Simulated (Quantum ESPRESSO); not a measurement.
## Near-edge structure at the Ge K edge of Fe3Ge (Pm-3m)

Aim: the near-edge shape at the Ge K edge of Fe3Ge (Pm-3m), and what the core hole does to it.

Program: Quantum ESPRESSO 7.5. Level of theory: X-ray absorption near-edge structure, plane-wave PAW LDA, one-electron final states by a Lanczos continued fraction. Results are calculated unless marked as measured.

## (1) Set-up

Symmetry: Pm-3m, No. 221, cubic system. The conventional cell has a = 3.661 Å, b = 3.661 Å, c = 3.661 Å, α = 90.00°, β = 90.00°, γ = 90.00°. Nearest to Ge lie 12 Fe at 2.59 Å. Nearest to Fe lie 4 Ge at 2.59 Å and 8 Fe at 2.59 Å. Farther neighbours are not listed.

Structure file:

```cif
data_structure
_symmetry_space_group_name_H-M 'Pm-3m'
_symmetry_Int_Tables_number 221
_cell_length_a 3.6605
_cell_length_b 3.6605
_cell_length_c 3.6605
_cell_angle_alpha 90.000
_cell_angle_beta 90.000
_cell_angle_gamma 90.000
_cell_volume 49.05
loop_
_atom_site_label
_atom_site_type_symbol
_atom_site_symmetry_multiplicity
_atom_site_Wyckoff_symbol
_atom_site_fract_x
_atom_site_fract_y
_atom_site_fract_z
_atom_site_occupancy
Ge1 Ge 1 a 0.00000 0.00000 0.00000 1
Fe1 Fe 3 c 0.50000 0.00000 0.50000 1
```

## (2) Ground state of the crystal

The ground state comes first: it tells whether the system has a gap, which decides how the excited electron is treated.

The PAW data sets are made with ld1.x, with reconstruction data.

Contents of scf.in:

```
&control
   calculation='scf', prefix='x', pseudo_dir='../pp', outdir='tmp', tprnfor=.true.
/
&system
   ibrav=0, nat=4, ntyp=2, nbnd=24
   ecutwfc=46, ecutrho=270
   occupations='smearing', smearing='mv', degauss=0.015
   nspin=2
   starting_magnetization(2)=0.50
/
&electrons
   conv_thr=4.0e-08, electron_maxstep=120
   mixing_beta=0.3, mixing_mode='local-TF'
/
ATOMIC_SPECIES
Ge3 1.0 Ge.lda-nx-kjpaw.UPF
Fe 1.0 Fe.lda-n-kjpaw.UPF
CELL_PARAMETERS angstrom
  3.66050052 0.00000000 0.00000000
  0.00000000 3.66050052 0.00000000
  0.00000000 0.00000000 3.66050052
ATOMIC_POSITIONS crystal
Ge3  0.00000000 0.00000000 0.00000000
Fe   0.50000000 0.00000000 0.50000000
Fe   0.50000000 0.50000000 0.00000000
Fe   0.00000000 0.50000000 0.50000000
K_POINTS automatic
7 7 7 0 0 0
```

Launch:

```bash
$ OMP_NUM_THREADS=1 mpirun --oversubscribe --bind-to none -np 4 pw.x -nk 4 -in scf.in > scf.out
```

What it wrote:

```text
     [... banner and references ...]
using ibrav=0 with symmetry is DISCOURAGED, use correct ibrav instead

     G-vector sticks info
     --------------------

     Using Slab Decomposition

     bravais-lattice index     =            0
     lattice parameter (alat)  =       6.9173  a.u.
     unit-cell volume          =     330.9924 (a.u.)^3
     number of atoms/cell      =            4
     number of atomic types    =            2
     number of electrons       =        28.00
     number of Kohn-Sham states=           24
     kinetic-energy cutoff     =      46.0000  Ry
     charge density cutoff     =     270.0000  Ry
     scf convergence threshold =      4.0E-08
     mixing beta               =       0.3000
     number of iterations used =            8  local-TF  mixing
     Exchange-correlation= SLA  PZ   NOGX NOGC
                           (   1   1   0   0   0   0   0)

     celldm(1)=   6.917343  celldm(2)=   0.000000  celldm(3)=   0.000000
     celldm(4)=   0.000000  celldm(5)=   0.000000  celldm(6)=   0.000000

     crystal axes: (cart. coord. in units of alat)
               a(1) = (   1.000000   0.000000   0.000000 )
               a(2) = (   0.000000   1.000000   0.000000 )
               a(3) = (   0.000000   0.000000   1.000000 )

     reciprocal axes: (cart. coord. in units 2 pi/alat)
               b(1) = (  1.000000  0.000000  0.000000 )
               b(2) = (  0.000000  1.000000  0.000000 )
               b(3) = (  0.000000  0.000000  1.000000 )

     PseudoPot. #1 for Ge:     Pseudo is Projector augmented-wave + core cor, Zval =  4.0

     PseudoPot. #2 for Fe:     Pseudo is Projector augmented-wave + core cor, Zval =  8.0

     atomic species   valence    mass     pseudopotential
     Ge3               4.00     1.00000     Ge( 1.00)
     Fe                8.00     1.00000     Fe( 1.00)

     Starting magnetic structure
     atomic species   magnetization
     Ge3             0.000
     Fe              0.500

     48 Sym. Ops., with inversion, found

   Cartesian axes

     site n.     atom                  positions (alat units)
         1        Ge3    tau(   1) = (   0.0000000   0.0000000   0.0000000  )
         2        Fe     tau(   2) = (   0.5000000   0.0000000   0.5000000  )
         3        Fe     tau(   3) = (   0.5000000   0.5000000   0.0000000  )
         4        Fe     tau(   4) = (   0.0000000   0.5000000   0.5000000  )

     number of k points=    20  Marzari-Vanderbilt smearing, width (Ry)=  0.0150
                       cart. coord. in units 2pi/alat
        k(    1) = (   0.0000000   0.0000000   0.0000000), wk =   0.0029155
        k(    2) = (   0.0000000   0.0000000   0.1428571), wk =   0.0174927
        k(    3) = (   0.0000000   0.0000000   0.2857143), wk =   0.0174927
        k(    4) = (   0.0000000   0.0000000   0.4285714), wk =   0.0174927
        k(    5) = (   0.0000000   0.1428571   0.1428571), wk =   0.0349854
[...]
k(   18) = (   0.2857143   0.2857143   0.4285714), wk =   0.0699708
        k(   19) = (   0.2857143   0.4285714   0.4285714), wk =   0.0699708
        k(   20) = (   0.4285714   0.4285714   0.4285714), wk =   0.0233236

     Dense  grid:    24837 G-vectors     FFT dimensions: (  40,  40,  40)

     Smooth grid:    13949 G-vectors     FFT dimensions: (  30,  30,  30)

     Generating pointlists ...
     new r_m :   0.2917 (alat units)  2.0177 (a.u.) for type    1
     new r_m :   0.2917 (alat units)  2.0177 (a.u.) for type    2

     Initial potential from superposition of free atoms

     starting charge      27.9981, renormalised to      28.0000
     Starting wfcs are   31 randomized atomic wfcs
     Checking if some PAW data can be deallocated...

     per-process dynamical memory:    34.2 Mb

     Self-consistent Calculation

     iteration #  1     ecut=    46.00 Ry     beta= 0.30
[...]
absolute magnetization    =     6.62 Bohr mag/cell

     iteration #  5     ecut=    46.00 Ry     beta= 0.30
[...]
total energy              =    -569.97242943 Ry
     estimated scf accuracy    <       0.00056686 Ry

     total magnetization       =     6.25 Bohr mag/cell
     absolute magnetization    =     6.62 Bohr mag/cell

[...]
total energy              =    -569.97267559 Ry
[...]
total energy              =    -569.97273337 Ry
[...]
total energy              =    -569.97274071 Ry
[...]
iteration #  9     ecut=    46.00 Ry     beta= 0.30
     Davidson diagonalization with overlap
     ethr =  1.11E-08,  avg # of iterations =  2.8

     total energy              =    -569.97274177 Ry
     estimated scf accuracy    <       0.00000137 Ry

     total magnetization       =     6.27 Bohr mag/cell
     absolute magnetization    =     6.61 Bohr mag/cell

     iteration # 10     ecut=    46.00 Ry     beta= 0.30
     Davidson diagonalization with overlap
     ethr =  4.90E-09,  avg # of iterations =  1.2

     total energy              =    -569.97274176 Ry
     estimated scf accuracy    <       0.00000034 Ry

     total magnetization       =     6.27 Bohr mag/cell
     absolute magnetization    =     6.61 Bohr mag/cell

     iteration # 11     ecut=    46.00 Ry     beta= 0.30
     Davidson diagonalization with overlap
     ethr =  1.22E-09,  avg # of iterations =  2.4

     Magnetic moment per site  (integrated on atomic sphere of radius R)
     atom   1 (R=0.292)  charge=  2.2788  magn= -0.0965
     atom   2 (R=0.292)  charge=  6.7191  magn=  2.1220
     atom   3 (R=0.292)  charge=  6.7191  magn=  2.1220
     atom   4 (R=0.292)  charge=  6.7191  magn=  2.1220

     End of self-consistent calculation

 ------ SPIN UP ------------

          k = 0.0000 0.0000 0.0000 (  1743 PWs)   bands (ev):

     0.2012   6.9285   8.1671   8.1671   8.4875   8.4875   8.4875  10.4595
    10.4595  10.4595  11.1975  11.1975  11.1975  11.2294  11.2294  11.8626
    12.2002  12.2002  12.2002  15.3475  19.0356  19.0356  21.7943  21.7943

          k = 0.0000 0.0000 0.1429 (  1767 PWs)   bands (ev):

     0.4098   6.9822   7.8368   8.3289   8.4617   8.4617   8.5499  10.0946
    10.0946  10.3863  10.5386  11.1930  11.2283  11.3438  11.3438  11.7575
[...]
k = 0.0000 0.0000 0.2857 (  1755 PWs)   bands (ev):

[...]
k = 0.0000 0.0000 0.4286 (  1743 PWs)   bands (ev):

[...]
k = 0.0000 0.1429 0.1429 (  1755 PWs)   bands (ev):

[...]
------ SPIN DOWN ----------

[...]
k = 0.2857 0.2857 0.4286 (  1739 PWs)   bands (ev):

[...]
k = 0.2857 0.4286 0.4286 (  1746 PWs)   bands (ev):

[...]
k = 0.4286 0.4286 0.4286 (  1751 PWs)   bands (ev):

     3.1914   7.8790   8.4113   8.4113   9.4367   9.4367   9.6905  11.4575
    11.4575  11.5785  11.6806  12.5763  12.5763  12.7859  12.8474  12.8474
    13.8618  13.8618  13.8659  14.3284  17.8271  17.8271  18.4679  27.1897

     the Fermi energy is    12.3596 ev

!    total energy              =    -569.97274184 Ry
     total all-electron energy =    -11815.526005 Ry
     estimated scf accuracy    <          3.6E-09 Ry
     smearing contrib. (-TS)   =      -0.00083599 Ry
     internal energy E=F+TS    =    -569.97190584 Ry

     The total energy is F=E-TS. E is the sum of the following terms:
     one-electron contribution =       8.28875830 Ry
     hartree contribution      =      30.78427689 Ry
     xc contribution           =     -97.67284047 Ry
     ewald contribution        =    -133.82164454 Ry
     one-center paw contrib.   =    -377.55045602 Ry

     total magnetization       =     6.27 Bohr mag/cell
     absolute magnetization    =     6.61 Bohr mag/cell

     convergence has been achieved in  11 iterations

     Forces acting on atoms (cartesian axes, Ry/au):

     atom    1 type  1   force =     0.00000000    0.00000000    0.00000000
     atom    2 type  2   force =     0.00000000    0.00000000    0.00000000
     atom    3 type  2   force =     0.00000000    0.00000000    0.00000000
     atom    4 type  2   force =     0.00000000    0.00000000    0.00000000

     Total force =     0.000000     Total SCF correction =     0.000000

     XML data file, charge density, pseudopotentials, collected wavefunctions

=------------------------------------------------------------------------------=
   JOB DONE.
=------------------------------------------------------------------------------=
```

The job ended after 10 s (4 MPI ranks of Arm Neoverse V1, shared host; peak memory 0.09 GiB).

Absorbing atoms carry a label of their own (element plus a letter or digit), as the spectrum program needs them as separate species.

The mesh shows no gap, so the system is treated as a metal and the core electron is put at the Fermi level (neutral cell).

Site moments (μB): -0.10, 2.12, 2.12, 2.12.

## (3) Spectrum without a core hole, Ge atom 1

Without a hole the spectrum is the empty density of states of the right symmetry on the absorber, weighted by matrix elements. It needs only the small cell and serves as the baseline.

The absorber has 12 Fe at 2.59 Å (cuboctahedral, site symmetry m-3m).

Contents of xspectra.in:

```
&input_xspectra
   calculation='xanes_dipole', edge='K'
   prefix='x', outdir='tmp', xiabs=1, xe0=12.3596
   xonly_plot=.false., x_save_file='xanes.sav'
   xniter=3000, xcheck_conv=20, xerror=0.005
   xcoordcrys=.false., xepsilon(1)=1, xepsilon(2)=0, xepsilon(3)=0
/
&plot
   xnepoint=413, xemin=-10, xemax=45, terminator=.true., cut_occ_states=.true.
   xgamma=0.4
/
&pseudos
   filecore='../Ge.wfc'
/
&cut_occ
   cut_desmooth=0.1, cut_stepl=0.05, cut_stepu=0.05, cut_ierror=1e-5
/
7 7 7 0 0 0
```

Launch:

```bash
$ OMP_NUM_THREADS=1 mpirun --oversubscribe --bind-to none -np 4 xspectra.x -nk 4 -in xspectra.in > xspectra.out
```

What it wrote:

```text
     [... banner and references ...]
Reading input_file

     calculation: xanes_dipole

     xepsilon  [cartesian coordinates]:   1.000000   0.000000   0.000000

     xonly_plot: FALSE
        => complete calculation: Lanczos + spectrum plot

     filecore (core-wavefunction file): ../Ge.wfc

     main plot parameters:
        cut_occ_states: TRUE
        gamma_mode:  constant
        -> using xgamma [eV]:  0.40
        xemin [eV]: -10.00
        xemax [eV]:  45.00
        xnepoint:  413
        xe0 [eV]:  12.359600 (energy zero read in input file)

[...]
x_save_file name:
     ->  xanes.sav
     x_save_file version:  2

     ... End STEP 1 ...

     ... Begin STEP 2 ...

     The spectrum is calculated using the following parameters:
        xe0 [eV]:   12.3596
        the occupied states are elimintate from the spectrum
        xemin [eV]: -10.00
        xemax [eV]:  45.00
        xnepoint:  413
        constant broadening parameter [eV]:    0.400
        Core level energy [eV]: -0.1110E+05
         (from electron binding energy of neutral atoms in X-ray data booklet)

     Cross-section successfully written in xanes.dat

     ... End STEP 2 ...

                                END JOB XSpectra
```

Elapsed: 48 s, on 4 MPI ranks; peak memory 0.09 GiB; 3.2 min of CPU time.

The core hole lives too briefly for so narrow a line (tabulated full width 2.0 eV). The run keeps xgamma small, and the tables are broadened afterwards: Lorentzian half width 0.98 eV up to 4 eV, rising linearly to 1.75 eV at 25 eV (not a setting of the program: the run's 0.4 eV curve was folded afterwards with a further Lorentzian).

The Ge K spectrum, Ge atom 1, no core hole (energy from the energy zero of the input (xe0, at the border of filled and empty states); intensity scaled to a mean of 1 over the first 20 eV; folded afterwards to Lorentzian half width 0.98 eV up to 4 eV, rising linearly to 1.75 eV at 25 eV; the points at xe0, where the cut of filled states can leave a spike, are interpolated):

| E (eV) | intensity |
| --- | --- |
| -2.0 | 0.14 |
| -1.4 | 0.18 |
| -0.8 | 0.25 |
| -0.2 | 0.37 |
| 0.4 | 0.53 |
| 1.0 | 0.65 |
| 1.6 | 0.78 |
| 2.2 | 0.87 |
| 2.8 | 0.89 |
| 3.4 | 0.85 |
| 4.0 | 0.80 |
| 4.6 | 0.76 |
| 5.2 | 0.76 |
| 5.8 | 0.81 |
| 6.4 | 0.93 |
| 7.0 | 1.10 |
| 7.6 | 1.27 |
| 8.2 | 1.36 |
| 8.8 | 1.38 |
| 9.4 | 1.42 |
| 10.0 | 1.47 |
| 10.6 | 1.47 |
| 11.2 | 1.39 |
| 11.8 | 1.27 |
| 12.4 | 1.17 |
| 13.0 | 1.11 |
| 13.6 | 1.11 |
| 14.2 | 1.11 |
| 14.8 | 1.03 |
| 15.4 | 0.90 |
| 16.0 | 0.80 |
| 16.6 | 0.76 |
| 17.2 | 0.79 |
| 17.8 | 0.85 |
| 18.4 | 0.92 |
| 19.0 | 0.94 |
| 19.6 | 0.91 |
| 20.2 | 0.86 |
| 20.8 | 0.82 |
| 21.4 | 0.80 |
| 22.0 | 0.80 |
| 22.6 | 0.81 |
| 23.2 | 0.82 |
| 23.8 | 0.82 |
| 24.4 | 0.79 |
| 25.0 | 0.74 |
| 25.6 | 0.71 |
| 26.2 | 0.69 |
| 26.8 | 0.68 |
| 27.4 | 0.69 |
| 28.0 | 0.70 |
| 28.6 | 0.72 |
| 29.2 | 0.74 |
| 29.8 | 0.75 |
| 30.4 | 0.76 |
| 31.0 | 0.77 |
| 31.6 | 0.78 |

Main maxima below 30 eV (height): 2.7 eV (0.89), 10.3 eV (1.48), 18.8 eV (0.94) and 23.4 eV (0.82). A K edge sees empty p states on the absorber.

## (4) Supercell without a hole, the energy reference

The photon energy needs a difference of total energies, so the cell and mesh of the coming hole run are first run without a hole.

Contents of scf.in:

```
&control
   calculation='scf', prefix='x', pseudo_dir='../pp', outdir='tmp', tprnfor=.true.
/
&system
   ibrav=0, nat=16, ntyp=2, nbnd=93
   ecutwfc=46, ecutrho=270
   occupations='smearing', smearing='mv', degauss=0.015
   nspin=2
   starting_magnetization(2)=0.50
/
&electrons
   conv_thr=1.6e-07, electron_maxstep=120
   mixing_beta=0.3, mixing_mode='local-TF'
/
ATOMIC_SPECIES
Ge 1.0 Ge.lda-nx-kjpaw.UPF
Fe 1.0 Fe.lda-n-kjpaw.UPF
CELL_PARAMETERS angstrom
  3.66050052 3.66050052 3.66050052
  -3.66050052 3.66050052 -3.66050052
  -3.66050052 -3.66050052 3.66050052
ATOMIC_POSITIONS crystal
Ge   0.00000000 0.00000000 0.00000000
Ge   0.00000000 0.50000000 0.50000000
Ge   0.50000000 0.00000000 0.50000000
Ge   0.50000000 0.50000000 0.00000000
Fe   0.25000000 0.75000000 0.00000000
Fe   0.25000000 0.25000000 0.50000000
Fe   0.75000000 0.75000000 0.50000000
Fe   0.75000000 0.25000000 0.00000000
Fe   0.25000000 0.00000000 0.75000000
Fe   0.25000000 0.50000000 0.25000000
Fe   0.75000000 0.00000000 0.25000000
Fe   0.75000000 0.50000000 0.75000000
Fe   0.50000000 0.25000000 0.25000000
Fe   0.50000000 0.75000000 0.75000000
Fe   0.00000000 0.25000000 0.75000000
Fe   0.00000000 0.75000000 0.25000000
K_POINTS automatic
5 5 5 0 0 0
```

Launch:

```bash
$ OMP_NUM_THREADS=1 mpirun --oversubscribe --bind-to none -np 4 pw.x -nk 4 -in scf.in > scf.out
```

What it wrote:

```text
     [... banner and references ...]
[banner, memory and clock lines left out]
Found identity + (  0.0000 -0.5000 -0.5000) symmetry
     This is a supercell, fractional translations are disabled
     using ibrav=0 with symmetry is DISCOURAGED, use correct ibrav instead

     G-vector sticks info

     bravais-lattice index     =            0
     lattice parameter (alat)  =      11.9812  a.u.
[...]
atom    3 type  1   force =    -0.00000000    0.00000000    0.00000000
[...]
atom   15 type  2   force =     0.00000000    0.00000003   -0.00000003
     atom   16 type  2   force =     0.00000000   -0.00000003    0.00000003

     Total force =     0.000000     Total SCF correction =     0.000000
     SCF correction compared to forces is large: reduce conv_thr to get better values

     XML data file, charge density, pseudopotentials, collected wavefunctions
[key lines of the parts left out:]
!    total energy              =   -2279.89045240 Ry
total magnetization       =    25.09 Bohr mag/cell
the Fermi energy is    12.3524 ev
convergence has been achieved in  11 iterations
```

It took 2.6 min on 4 MPI ranks; peak memory 0.3 GiB.

Reference energy: -643033.677 eV with the cores included.

(Continued in part 2 of 4.)

[Banner, clock and machine lines of the logs are left out without a mark of their own.]

[Logs are printed without paths, hosts, clocks, repeated set-up lines and the standing remarks that a program may print on its own settings, such as how far it seeks lower states.]

[Hosts, paths, dates, database ids (printed as entryN), source tags and the programs' standing remarks are cut or masked in the printed files.]

[Lists of maxima count a maximum above −3 eV only where it reaches 4 % of the highest in the window and stands out from its surroundings by 2 % of it (1.5 % where it reaches 55 %); shoulders and weaker maxima are passed over, and of the rest the first, up to two pre-edge ones and the few strongest are named.]
